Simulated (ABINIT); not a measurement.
Entries from a set of simulations; values are calculated unless marked as measured.

**HgTe (Pm-3m): from the cell to the phonon bands**

The structure is cubic, space group Pm-3m (No. 221). The conventional cell has a = 3.679 Å, b = 3.679 Å, c = 3.679 Å, α = 90.00°, β = 90.00°, γ = 90.00°. Nearest to Hg lie 8 Te at 3.19 Å. Nearest to Te lie 8 Hg at 3.19 Å. Farther neighbours and most contacts between anions are not listed.

```xyz
2
Lattice="3.6788 0.0000 0.0000 0.0000 3.6788 0.0000 0.0000 0.0000 3.6788" Properties=species:S:1:pos:R:3 pbc="T T T"
Hg    0.0000    0.0000    0.0000
Te    1.8394    1.8394    1.8394
```

| Property | Result |
| --- | --- |
| method | DFT LDA, scalar-relativistic, plane waves, PseudoDojo norm-conserving pseudopotentials |
| program | ABINIT 10.8.3 |
| settings of one run | cutoff 34 Ha, 10×10×10 k-mesh, nonlocal form spherical harmonics, Gaussian occupations, smearing width 0.01 Ha, tolvrs 1.00e-10, 2×2×2 q-mesh |
| notes | The structure was built from a prototype and need not be the compound’s stable phase. The program’s warnings: ASR/=0 not allowed with q/=0 => ASR reset to 0 locally 
. The base run prints -0.40 GPa, mostly the error of a finite basis; the relaxation, with a smoothed and higher cutoff, had brought the cell to rest. The most unstable solved mode lies at q = (0.5, 0.5, 0), on the zone boundary, so the distortion that it points to doubles the cell. These are harmonic frequencies at zero temperature: anharmonic shifts and linewidths and thermal expansion are left out. Spin-orbit coupling is left out, which can matter for the heavy elements here. In a metal the frequencies hang on the k mesh and the smearing, most of all near Kohn anomalies. The q mesh stands for a supercell only 7.4 Å across, so branches between the solved wavevectors are rough. |
| space group after relaxation | Pm-3m |
| volume per atom | 24.9 Å³ |
| highest optical zone-centre mode (no LO-TO term) | 68.8 cm⁻¹ |
| q mesh | 2×2×2 |
| lowest mode on the q mesh (acoustic ones at the zone centre apart) | -79.1 cm⁻¹ |
| imaginary modes on the q mesh | yes |

HgTe (Pm-3m) is unstable: a mode solved on the 2×2×2 mesh is imaginary, 79i cm⁻¹; its spectrum reaches 101 cm⁻¹. At the LDA level the optical modes of HgTe (Pm-3m) at the zone centre lie at 69 cm⁻¹.

Wall times in the study that this comes from, which may hold more runs than are used here (ABINIT, LDA, HgTe, 2 atoms), on shared hosts:

| run | k-mesh | cutoff | q-mesh | hardware | runs | wall time |
| --- | --- | --- | --- | --- | --- | --- |
| single point | 6×6×6 | 34 Ha | – | 4 MPI ranks of Arm Neoverse V2 | 1 | 13 s |
| relax cell and atoms | 4×4×4 | 34 Ha | – | 4 MPI ranks of Arm Neoverse V2 | 2 | 12 to 60 s each |
| relax cell and atoms | 10×10×10 | 42 Ha | – | 4 MPI ranks of Arm Neoverse V2 | 1 | 2.5 min |
| single point | 10×10×10 | 34 Ha | – | 4 MPI ranks of Arm Neoverse V2 | 1 | 35 s |
| zone-centre linear response | 10×10×10 | 34 Ha | – | 4 MPI ranks of Arm Neoverse V2 | 1 | 2.6 min |
| phonons by linear response | 10×10×10 | 34 Ha | 2×2×2 | 4 MPI ranks of Arm Neoverse V2 | 1 | 50 min |
| phonon dispersion | 10×10×10 | 34 Ha | 2×2×2 | 1 thread of Arm Neoverse V2 | 1 | 0.5 s |
| phonon density of states | 10×10×10 | 34 Ha | 2×2×2 | 1 thread of Arm Neoverse V2 | 1 | 0.53 s |

Each time is that of one step. Some steps read the files of earlier runs, which need not all be listed here.

[Host names and launcher messages were left out of these logs when they were recorded.]

[Logs are printed without paths, hosts, clocks, repeated set-up lines and the standing remarks that a program may print on its own settings, such as how far it seeks lower states.]

[Hosts, paths, dates, database ids (printed as entryN), source tags and the programs' standing remarks are cut or masked in the printed files.]
